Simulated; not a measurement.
# 2H-LaBr2 monolayer in a perpendicular field

Aim: how the 2H-LaBr2 monolayer screens a field along its normal, and what the field does to its bands. A positive field points along +c.

Main program and level: unnamed code; plane-wave DFT, PBE-D3(BJ), built-in PAW (set soft_1); PAW set soft_1.

### Step 1. The structure

The cell holds 3 atoms: 2 Br and 1 La. Its edges and angles: a = 4.191 Å, b = 4.191 Å, c = 39.247 Å, α = 90.0°, β = 90.0°, γ = 120.0°. Vacuum lies along c.

### Step 2. Relaxing the slab

The starting cell is a guess, so the in-plane lattice and the atoms are relaxed first, with the slab cut off from its images along the normal.

The input, input.yaml:

```yaml
crystal:
  lattice:
    - [4.191132, 0.0, 0.0]
    - [-2.095566, 3.6296267826, 0.0]
    - [0.0, 0.0, 39.2466065332]
  atoms:
    - { symbol: Br, position: [0.3333333333, 0.6666666667, 0.4471724195] }
    - { symbol: La, position: [0.0, 0.0, 0.5], spin: 1.0 }
    - { symbol: Br, position: [0.3333333333, 0.6666666667, 0.5528275805] }
  periodic: [true, true, false]
magnetization:
  spin_polarized: true
kpoints:
  mp_grid: { grid: [12, 12, 1] }
hamiltonian:
  xc: pbe
  dispersion: d3bj
  pseudopotentials: { kind: paw, paw: { folder: soft_1 } }
scf:
  occupations: { method: fermi_dirac, width: 0.05 }
  convergence: { dr2_threshold: 1.0e-09 }
relax:
  f_tol: 0.004
  max_steps: 90
  cell: {}
output:
  write_potential: true
  write_density: true
  volumetric_format: npy
```

The run is started by

```sh
$ dft run input.yaml --threads 2 --pin off --max-ram 3072MiB --backend cpu --events-out ev --progress --plain --runs-dir out
```

Numbers of over 12 decimals in the logs are rounded to 6 here.

The program printed:

```text
Warning: relax.cell: scf.convergence.dr2_threshold = 1e-9 eV is looser than the 1.49905202669e-10 eV advised for a relaxation that steers and ends on the stress (1e-10 eV for each atom of the cell: 3, times the square of relax.cell.stress_2d_tol = 0.05 N/m over 14.1 Å (the atoms' height at the walk's start and 5 Å past either face), 3.534e-2 GPa, over a crystal's default 0.05). What an SCF threshold leaves in a stress goes as its square root, and in the free energy as the threshold itself, and one threshold admits the most on a small cell: [figures from the program's tests cut] Set scf.convergence.dr2_threshold to 1.49905202669e-10 eV or tighter. [rest of the remark cut]
Engine: dft, x86_64-unknown-linux-gnu
Pseudopotentials: kind: paw
Pseudopotential: Br, paw, valence charge 7, recommended cutoff 420 eV (normal), soft_1/Br.paw
Pseudopotential: La, paw, valence charge 11, recommended cutoff 420 eV (normal), soft_1/La.paw
Functional definition: PBE
  parameter kappa = 0.804
  parameter beta = 0.066725
  exchange = pbe_x(kappa = kappa, mu = beta*pi^2/3)
  correlation = pbe_c(beta = beta)
Crystal: 3 atoms, lattice volume = 597.029 Å³
Basis set: ecut = 420 eV, 11489 PW (Γ), exchange–correlation on 60×60×540 points (8 copies of the dense FFT grid, shifted against one another)
Bands: 17, of which v1, the nominal top of the filled ones, is band 13 counted from 1 (12 counted from 0)
Symmetry: 12 space group operations
Space group: P-6m2 (ITA 187), of the structure as read, at distance tolerance 8.4e-5 Å
Magnetic group: BNS 187.209 (UNI 1439), of the structure as read, at distance tolerance 8.4e-5 Å
k-points: 19 of 144 (time reversal used)
Non-local potential: Br, projectors of the file, l = 0: 2, l = 1: 2, l = 2: 2
Non-local potential: La, projectors of the file, l = 0: 3, l = 1: 2, l = 2: 2, l = 3: 3
PAW form: soft (Blöchl's): semilocal exchange-correlation on the pseudo side does not see the compensation charge
PAW one-centre angular grid: Br, 110 points (default); XC on 64 Gauss nodes
PAW one-centre angular grid: La, 590 points (default); XC on 64 Gauss nodes
Initial density: superposition of atomic densities (neutral atoms: chi_scale 0, normalization atom)
Starting moments: Σ|m| = 1 μB on 1 of 3 sites
Initial wavefunctions: pseudopotential atomic-orbital guess
Functional: x = pbe(κ = 0.804, μ = 0.219515), c = pbe(β = 0.066725)
iter 1 solved again at ethr=2.34e-3 eV; its pass at ethr=3.10e-3 eV (dr2=5.84e-1 eV) is discarded
SCF iter   1: F=—  HF=-11822.480217 eV  |F-HF|=—  |Δ(HF+E_count)|=         —  Δρ=4.78e-3 (↑4.78e-3 ↓3.82e-3)  dr2=5.85e-1  dr2_m=3.09e-2  M=0.882 μB ∫|m|=0.897 μB  β_m=0.30  ethr=2.34e-3  ⟨swp⟩=1.0  Hψ=5139  notcnv=0
Mixer restart at iter 1: flushing history
preconditioner: auto → LDOS  [metal: Δε(μ)=0.056 eV  Ē_g=5.021 eV  σ=0.050 eV  W_gap=0.26  n_scr=20 (ndim 8)  ℏωp=5.5 eV  f_vac=0.786  D(μ)=1.59/eV (n_scr^D=8)]
spin=Collinear: LDOS preconditioning applied to the charge; magnetization (m = ρ↑ − ρ↓) channel mixes plain (no charge-response kernel on spin).
SCF iter   2: F=—  HF=-11822.437996 eV  |F-HF|=—  |Δ(HF+E_count)|=   4.22e-2  Δρ=3.09e-3 (↑3.09e-3 ↓2.47e-3)  dr2=1.58e-1  dr2_m=1.67e-2  M=0.960 μB ∫|m|=0.975 μB  β_m=0.46  ethr=2.34e-3  ⟨swp⟩=3.8  Hψ=1215  notcnv=0
SCF iter   3: F=—  HF=-11822.513872 eV  |F-HF|=—  |Δ(HF+E_count)|=         —  Δρ=1.21e-3 (↑1.21e-3 ↓9.46e-4)  dr2=1.31e-2  dr2_m=3.02e-3  M=0.998 μB ∫|m|=1.014 μB  β_m=0.46  ethr=6.31e-4  ⟨swp⟩=5.5  Hψ=1749  notcnv=0
SCF iter   4: F=—  HF=-11822.529292 eV  |F-HF|=—  |Δ(HF+E_count)|=   1.54e-2  Δρ=6.77e-4 (↑6.77e-4 ↓4.71e-4)  dr2=3.41e-3  dr2_m=9.18e-4  M=0.999 μB ∫|m|=1.015 μB  β_m=0.70  ethr=5.25e-5  ⟨swp⟩=3.4  Hψ=1599  notcnv=0
SCF iter   5: F=—  HF=-11822.535628 eV  |F-HF|=—  |Δ(HF+E_count)|=   6.34e-3  Δρ=1.36e-4 (↑1.33e-4 ↓1.36e-4)  dr2=1.64e-3  dr2_m=1.18e-5  M=0.999 μB ∫|m|=1.014 μB  β_m=0.59  ethr=1.36e-5  ⟨swp⟩=3.0  Hψ=1528  notcnv=0
SCF iter   6: F=—  HF=-11822.535292 eV  |F-HF|=—  |Δ(HF+E_count)|=   3.35e-4  Δρ=5.59e-5 (↑5.59e-5 ↓5.51e-5)  dr2=9.12e-5  dr2_m=2.27e-6  M=0.999 μB ∫|m|=1.013 μB  β_m=0.74  ethr=6.56e-6  ⟨swp⟩=2.5  Hψ=990  notcnv=0
SCF iter   7: F=—  HF=-11822.535111 eV  |F-HF|=—  |Δ(HF+E_count)|=   1.82e-4  Δρ=2.01e-5 (↑2.01e-5 ↓1.37e-5)  dr2=4.67e-6  dr2_m=6.23e-7  M=1.000 μB ∫|m|=1.013 μB  β_m=0.70  ethr=3.65e-7  ⟨swp⟩=3.3  Hψ=1396  notcnv=0
SCF iter   8: F=—  HF=-11822.535109 eV  |F-HF|=—  |Δ(HF+E_count)|=   1.65e-6  Δρ=6.17e-6 (↑6.17e-6 ↓4.02e-6)  dr2=5.78e-7  dr2_m=7.50e-8  M=1.000 μB ∫|m|=1.013 μB  β_m=0.83  ethr=1.87e-8  ⟨swp⟩=3.1  Hψ=1311  notcnv=0
SCF iter   9: F=—  HF=-11822.535109 eV  |F-HF|=—  |Δ(HF+E_count)|=   3.57e-8  Δρ=7.59e-7 (↑7.51e-7 ↓7.59e-7)  dr2=6.58e-9  dr2_m=2.08e-9  M=1.000 μB ∫|m|=1.013 μB  β_m=0.88  ethr=2.31e-9  ⟨swp⟩=3.3  Hψ=1425  notcnv=0
SCF iter  10: F=—  HF=-11822.535109 eV  |F-HF|=—  |Δ(HF+E_count)|=   1.89e-8  Δρ=1.71e-7 (↑1.71e-7 ↓1.21e-7)  dr2=3.30e-10  dr2_m=4.87e-11  M=1.000 μB ∫|m|=1.013 μB  β_m=0.92  ethr=2.63e-11  ⟨swp⟩=3.7  Hψ=1561  notcnv=0
SCF iter  11: F=-11822.535109 eV  HF=-11822.535109 eV  |F-HF|=2.91e-11  |Δ(HF+E_count)|=  4.44e-10  Δρ=3.14e-8 (↑3.14e-8 ↓2.49e-8)  dr2=8.97e-12  dr2_m=2.57e-12  M=1.000 μB ∫|m|=1.013 μB  ethr=1.32e-12  ⟨swp⟩=7.5  Hψ=4847  notcnv=0
SCF 1 converged in 11 iterations: F = -11822.535109 eV  dr2 = 8.97e-12
  greatest PAW one-centre occupation: 0.970 electrons in one spin orbital (limit 2), on the La atom at site 1 (counted from 0), in its partial waves of l = 0
relax step   1: F+E_penalty+E_count = -11822.53510907 eV  Δ(F+E_penalty+E_count) = +0.000e0 eV  max|allowed force component| = 8.322e-1 eV/Å  Δτ_max = 0.0000 Å  P = -2.375 N/m  Ω = 597.029 Å³  fix = [c, alpha, beta]  reactions: c -0.000 N/m  (11 SCF iters, accepted)
Crystal: 3 atoms, lattice volume = 590.346 Å³
Basis set: ecut = 420 eV, 11369 PW (Γ), exchange–correlation on 60×60×540 points (8 copies of the dense FFT grid, shifted against one another)
Initial density: handed on by an earlier stage of this run
Starting moments: Σ|m| = 1 μB on 1 of 3 sites; this step starts from the density that it was given
Initial wavefunctions: those handed on with the density
iter 1 solved again at ethr=1.06e-3 eV; its pass at ethr=3.10e-3 eV (dr2=2.65e-1 eV) is discarded
SCF iter   1: F=—  HF=-11822.762170 eV  |F-HF|=—  |Δ(HF+E_count)|=         —  Δρ=1.73e-3 (↑1.73e-3 ↓1.52e-3)  dr2=2.60e-1  dr2_m=6.27e-4  M=1.000 μB ∫|m|=1.017 μB  β_m=0.30  ethr=1.06e-3  ⟨swp⟩=1.9  Hψ=6633  notcnv=0
[...]
SCF iter   4: F=—  HF=-11822.719001 eV  |F-HF|=—  |Δ(HF+E_count)|=   9.77e-6  Δρ=2.37e-5 (↑2.37e-5 ↓1.73e-5)  dr2=7.52e-6  dr2_m=9.85e-7  M=1.000 μB ∫|m|=1.016 μB  β_m=0.56  ethr=1.37e-7  ⟨swp⟩=2.7  Hψ=1148  notcnv=0
SCF iter   5: F=—  HF=-11822.719003 eV  |F-HF|=—  |Δ(HF+E_count)|=   1.92e-6  Δρ=5.22e-6 (↑5.22e-6 ↓3.64e-6)  dr2=4.16e-7  dr2_m=4.92e-8  M=1.000 μB ∫|m|=1.016 μB  β_m=0.72  ethr=3.01e-8  ⟨swp⟩=3.1  Hψ=1328  notcnv=0
SCF iter   6: F=—  HF=-11822.719003 eV  |F-HF|=—  |Δ(HF+E_count)|=   9.78e-8  Δρ=6.27e-7 (↑6.27e-7 ↓6.02e-7)  dr2=1.39e-8  dr2_m=5.33e-10  M=1.000 μB ∫|m|=1.016 μB  β_m=0.79  ethr=1.66e-9  ⟨swp⟩=3.2  Hψ=1348  notcnv=0
SCF iter   7: F=—  HF=-11822.719003 eV  |F-HF|=—  |Δ(HF+E_count)|=   2.24e-9  Δρ=1.60e-7 (↑1.60e-7 ↓1.32e-7)  dr2=7.38e-10  dr2_m=1.44e-11  M=1.000 μB ∫|m|=1.016 μB  β_m=0.80  ethr=5.57e-11  ⟨swp⟩=3.3  Hψ=1348  notcnv=0
SCF iter   8: F=-11822.719003 eV  HF=-11822.719003 eV  |F-HF|=2.91e-11  |Δ(HF+E_count)|=  4.80e-10  Δρ=3.71e-8 (↑3.71e-8 ↓2.96e-8)  dr2=3.60e-11  dr2_m=1.34e-12  M=1.000 μB ∫|m|=1.016 μB  ethr=2.95e-12  ⟨swp⟩=8.3  Hψ=5046  notcnv=0
SCF 3 converged in 8 iterations: F = -11822.719003 eV  dr2 = 3.60e-11
relax step   3: F+E_penalty+E_count = -11822.71900340 eV  Δ(F+E_penalty+E_count) = -1.147e-2 eV  max|allowed force component| = 9.084e-3 eV/Å  Δτ_max = 0.0283 Å  P = -0.466 N/m  Ω = 580.420 Å³  energy of the carried Pulay correction = +8.893e-5 eV  fix = [c, alpha, beta]  reactions: c -0.000 N/m  (8 SCF iters, accepted)
[...]
relax step   4: F+E_penalty+E_count = -11822.72441789 eV  Δ(F+E_penalty+E_count) = -5.414e-3 eV  max|allowed force component| = 6.406e-3 eV/Å  Δτ_max = 0.0227 Å  P = +0.039 N/m  Ω = 565.990 Å³  energy of the carried Pulay correction = +1.683e-4 eV  fix = [c, alpha, beta]  reactions: c +0.000 N/m  (7 SCF iters, accepted)
[...]
relax step   5: F+E_penalty+E_count = -11822.72443637 eV  Δ(F+E_penalty+E_count) = -1.848e-5 eV  max|allowed force component| = 4.324e-4 eV/Å  Δτ_max = 0.0001 Å  P = -0.002 N/m  Ω = 566.728 Å³  energy of the carried Pulay correction = +1.642e-4 eV  fix = [c, alpha, beta]  reactions: c -0.000 N/m  (6 SCF iters, accepted)
Initial wavefunctions: pseudopotential atomic-orbital guess (no wavefunctions were taken with the density)
iter 1 solved again at ethr=5.16e-8 eV; its pass at ethr=3.10e-3 eV (dr2=1.29e-5 eV) is discarded
SCF iter   1: F=—  HF=-11822.724240 eV  |F-HF|=—  |Δ(HF+E_count)|=         —  Δρ=4.78e-6 (↑4.56e-6 ↓4.78e-6)  dr2=5.86e-8  dr2_m=2.29e-9  M=1.000 μB ∫|m|=1.015 μB  β_m=0.65  ethr=5.16e-8  ⟨swp⟩=8.5  Hψ=8679  notcnv=0
preconditioner: auto → Resta (q_TF=auto, 1.622 Å⁻¹)  ε∞=2.1  [insulator: Δε(μ)=0.573 eV  Ē_g=5.284 eV  σ=0.050 eV  W_gap=0.99  n_scr=20 (ndim 8)  ℏωp=5.6 eV  f_vac=0.798  D(μ)=0.01/eV (n_scr^D=0)  ε∞_Penn≈2.1  vacuum switching on, ρ_ref=2.0e-3 e/Å³]
spin=Collinear: Resta preconditioning applied to the charge; magnetization (m = ρ↑ − ρ↓) channel mixes plain (no charge-response kernel on spin).
SCF iter   2: F=—  HF=-11822.724258 eV  |F-HF|=—  |Δ(HF+E_count)|=   1.82e-5  Δρ=1.77e-6 (↑1.69e-6 ↓1.77e-6)  dr2=7.73e-9  dr2_m=3.70e-10  M=1.000 μB ∫|m|=1.015 μB  β_m=0.65  ethr=2.34e-10  ⟨swp⟩=3.6  Hψ=1679  notcnv=0
SCF iter   3: F=—  HF=-11822.724258 eV  |F-HF|=—  |Δ(HF+E_count)|=   5.80e-8  Δρ=1.90e-7 (↑1.90e-7 ↓1.19e-7)  dr2=4.81e-10  dr2_m=1.87e-11  M=1.000 μB ∫|m|=1.015 μB  β_m=0.58  ethr=3.09e-11  ⟨swp⟩=2.8  Hψ=1268  notcnv=0
SCF iter   4: F=-11822.724258 eV  HF=-11822.724258 eV  |F-HF|=5.13e-10  |Δ(HF+E_count)|=  4.20e-10  Δρ=6.15e-8 (↑6.15e-8 ↓4.77e-8)  dr2=2.90e-11  dr2_m=2.14e-12  M=1.000 μB ∫|m|=1.015 μB  ethr=1.92e-12  ⟨swp⟩=7.6  Hψ=4912  notcnv=0
SCF 6 converged in 4 iterations: F = -11822.724258 eV  dr2 = 2.90e-11
relax step   6: F+E_penalty+E_count = -11822.72425848 eV  Δ(F+E_penalty+E_count) = +1.779e-4 eV  max|allowed force component| = 3.742e-4 eV/Å  Δτ_max = 0.0000 Å  P = -0.001 N/m  Ω = 566.728 Å³  fix = [c, alpha, beta]  reactions: c -0.000 N/m  stress off target by 1.21e-3 N/m on what of the cell is left free  SCF on the basis re-selected at this cell (its energy is not comparable with the rows above)  (4 SCF iters)
basis re-selected at this cell: Δ(F+E_penalty+E_count) = +1.779e-4 eV, ΔP = +0.000 N/m vs the last step (what re-selecting the basis moved, of the pressure what is left beyond the Pulay correction that the steps carried, after the strain that the cell walked since its last selection, with what the two solves' SCF thresholds leave and, on support functions, any second-order correction that the steps lacked; it is no m [...]
WARN: The output density's exchange-correlation potential varies sharply where the density is thin. Do not read a vacuum level from v_tot or v_xc, or from such a field of the output density. On a cell that repeats whose density bears no net charge and no dipole along the vacuum's axis use v_es (v_loc + v_h of the components); under efield.dipole_correction with no amplitude use v_es + v_field, which holds any externa [...]
SCF converged after 4 iterations
Magnetization: 0.9995 μB (12.9998 up, 12.0002 down)
Absolute magnetization: 1.0157 μB (∫|ρ↑−ρ↓|, with the PAW one-centre terms)
Spin contamination: 0.0023 ħ² per cell (⟨S²⟩ above its minimum at these occupations)
Per-site moments (μB) at R_I (Å): [(0.016131, 1.257179), (0.355446, 1.257179), (0.016131, 1.257179)]
Free energy (F): -11822.724258 eV
Harris-Foulkes:  -11822.724258 eV  (|F-HF|=5.13e-10)
Internal energy: -11822.724072 eV  (E = F + TS)
E sigma→0 (E₀):  -11822.724165 eV
Entropy (-TS):   -0.000187 eV (-0.062 meV/atom)
Fermi energy:    -3.893501 eV
--- Per-component energies (eV) ---
  E_band       = -390.430891
  E_kinetic    = 449.232447
  E_local      = -32152.164132  (includes V_loc(G=0)·N_el)
  E_nonlocal   = 191.158947
  E_hartree    = 15784.334476
  E_xc         = -536.893908
  E_vxc        = -363.018996  (∫ρ·V_xc dr)
  E_paw        = -10044.665905  (= ΣΔE_a)
  E_vpaw       = -84.308393  (= ΣTr[D̂ρ^β])
  E_aug_tail   = -0.000003  (compensation charges beyond the density's cutoff)
  E_ewald      = 14486.879417
  E_disp       = -0.605409  (pairwise vdW)
  E_smearing   = -0.000187  (= −TS)
  E_closure    = 0.000000  (closes the sum)
  Σ components = -11822.724258   (vs F -11822.724258, Δ=0.00e0)
--- Forces (eV/Å), atoms counted from 1 ---
  atom   1  Br     0.00000000     0.00000000     0.00037418
  atom   2  La    -0.00000000     0.00000000     0.00000000
  atom   3  Br     0.00000000     0.00000000    -0.00037418
  max |Σ_I F_I| component: 4.53e-16 eV/Å
--- 2D stress c σ (N/m, compression-positive) ---
       -0.001206       0.000000      -0.000000
        0.000000      -0.001206      -0.000000
       -0.000000      -0.000000      -0.000000
  P = ½ c Tr σ = -0.0012 N/m
--- Band table (eV; the first three rows and the last of 38) ---
  k-point 0 ↑: bands = [... 9 lower, -8.0481, -7.9555, -7.9555, -4.2970, -3.2538, -2.9342, -2.9342, -2.7755]
  k-point 1 ↑: bands = [... 9 lower, -8.0466, -7.9957, -7.8615, -4.2985, -3.1957, -2.9627, -2.9596, -2.8084]
  k-point 2 ↑: bands = [... 9 lower, -8.1011, -8.0112, -7.8454, -4.3787, -3.1180, -3.0075, -2.9334, -2.8650]
  k-point 18 ↓: bands = [... 9 lower, -8.5529, -8.2574, -8.2151, -3.0692, -2.9297, -2.8438, -2.8107, -2.6834]
  the weakly bound empty levels are not read free of the cell's end (no_gap_told)
--- Relaxed structure (5 steps of the walk, 5 accepted, 1 SCFs on fresh bases) ---
  F+E_penalty+E_count = -11822.72425848 eV   max|allowed force component| = 3.742e-4 eV/Å   (the final SCF, on the basis selected at the relaxed cell)
  cell:  # Å, volume = 566.7281 Å³
    - [4.083391, -5.980800038629382e-18, 0]
    - [-2.041696, 3.536321, 0]
    - [0, 0, 39.2466065332]
  atoms:
    - { symbol: Br, position: [0.333333, 0.666667, 0.450787] }
    - { symbol: La, position: [0, -2.878355989888597e-17, 0.500000] }
    - { symbol: Br, position: [0.333333, 0.666667, 0.549213] }
```

Run time: 1.7 min. Hardware: 2 threads of Intel Xeon Platinum 8488C (Sapphire Rapids), shared host; peak memory 0.96 GiB.

Relaxation path:

| step | energy less that of the first step (eV) | largest force component (eV/Å) | volume (Å³) |
| --- | --- | --- | --- |
| 1 | 0.0000 | 0.8322 | 597.03 |
| 2 | -0.1724 | 0.0808 | 590.35 |
| 3 | -0.1839 | 0.0091 | 580.42 |
| 4 | -0.1893 | 0.0064 | 565.99 |
| 5 | -0.1893 | 0.0004 | 566.73 |
| 6* | -0.1891 | 0.0004 | 566.73 |

Relaxation steps marked * repeat the geometry before them on a plane-wave basis chosen anew for their cell, so energy and pressure can jump there.

The run keeps the 12 symmetry operations that it works with, so distortions that break them were not tested.

| cell as run | before | after | change |
| --- | --- | --- | --- |
| a (Å) | 4.191 | 4.083 | -2.6 % |
| b (Å) | 4.191 | 4.083 | -2.6 % |

The atoms that moved most (Å, along periodic axes as changes of fractional coordinates times the final cell, across vacuum about the mean position):

| atom | dx | dy | dz | length |
| --- | --- | --- | --- | --- |
| Br1 | 0.000 | 0.000 | 0.142 | 0.142 |
| Br3 | 0.000 | 0.000 | -0.142 | 0.142 |

The relaxed structure:

```xyz
3
Lattice="4.0834 0.0000 0.0000 -2.0417 3.5363 0.0000 0.0000 0.0000 39.2466" Properties=species:S:1:pos:R:3
Br    0.0000    2.3575   17.6919
La    0.0000    0.0000   19.6233
Br    0.0000    2.3575   21.5547
```

This step gave:

```yaml
energy_at_zero_smearing: -11822.7242 eV
total_moment: 0.9995 μB
site_moments: 0.01613, 0.3554, 0.01613 μB
```

Site moment by atom:

| atom | site moment (μB) |
| --- | --- |
| Br1 | 0.016 |
| La2 | 0.355 |
| Br3 | 0.016 |

The lattice constant a goes from 4.191 to 4.083 Å.

[end of part 1 of 2]

[Logs are printed without paths, hosts, clocks, repeated set-up lines and the standing remarks that a program may print on its own settings, such as how far it seeks lower states.]

[Hosts, paths, dates, database ids (printed as entryN), source tags and the programs' standing remarks are cut or masked in the printed files.]

[Maps of the electrostatic potential energy from the program leave out the sawtooth potential of an applied field or a dipole correction, so their vacuum need not be flat; planar profiles and work functions include it.]
